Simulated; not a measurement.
Computed results, one entry a study.

Zr2NF2 monolayer: phonons and vibrational spectra. The cell holds 5 atoms: 1 N, 2 Zr and 2 F. Cell: a = 3.256 Å, b = 3.256 Å, c = 33.200 Å, α = 90.0°, β = 90.0°, γ = 120.0°. Vacuum lies along c. The calculation used DFT PBEsol, scalar-relativistic, plane waves, PAW, with cutoff 420 eV, 12×12×1 k-mesh, 6×6×1 q-mesh, Methfessel-Paxton occupations, smearing width 0.15 eV in one of its runs. The space group (within 0.01 Å) is P-3m1, the area per atom is 1.84 Å² and the electronic character is no gap on this mesh. The highest optical mode at the zone centre (no LO-TO term) is 634 cm⁻¹. The lowest optical zone-centre mode is 163 cm⁻¹, the lowest mode on the q mesh (acoustic modes at Γ apart) is 41.1 cm⁻¹ and the highest frequency on the path or at a solved wavevector is 635 cm⁻¹. The imaginary modes on the 6×6×1 q mesh are none. It took 2 runs, 15 min in all on 8 threads of Arm Neoverse V2, shared host (the runs of this entry). No mode is imaginary at the 7 irreducible wavevectors solved, but between them the interpolated path dips to 11.0i cm⁻¹, so stability is not settled. The optical modes at Γ span 163 to 634 cm⁻¹. Values taken over the cell's volume include its vacuum. The program's warnings: symmetry narrowed by fft grid and vibrations at or below zero. With no gap, or one that is small against the smearing, the frequencies hang on the k mesh and the smearing, most of all near Kohn anomalies. The phonon runs are without spin polarisation, although the cell has an odd electron count. In a sheet or slab the interpolated bending branch near Γ is rough, since the rotational sum rule isn't imposed. The starting cell was built on a prototype and not taken from a measurement. These are harmonic frequencies at zero temperature: anharmonic shifts, linewidths and thermal expansion are left out.

```xyz
5
Lattice="3.2562 0.0000 0.0000 -1.6281 2.8199 0.0000 0.0000 0.0000 33.2000" Properties=species:S:1:pos:R:3
N     0.0000    0.0000   10.0000
Zr    0.0000    1.8799   11.1574
Zr    1.6281    0.9400    8.8426
F     1.6281    0.9400   12.4689
F     0.0000    1.8799    7.5311
```

[Logs are printed without paths, hosts, clocks, repeated set-up lines and the standing remarks that a program may print on its own settings, such as how far it seeks lower states.]

[Hosts, paths, dates, database ids (printed as entryN), source tags and the programs' standing remarks are cut or masked in the printed files.]
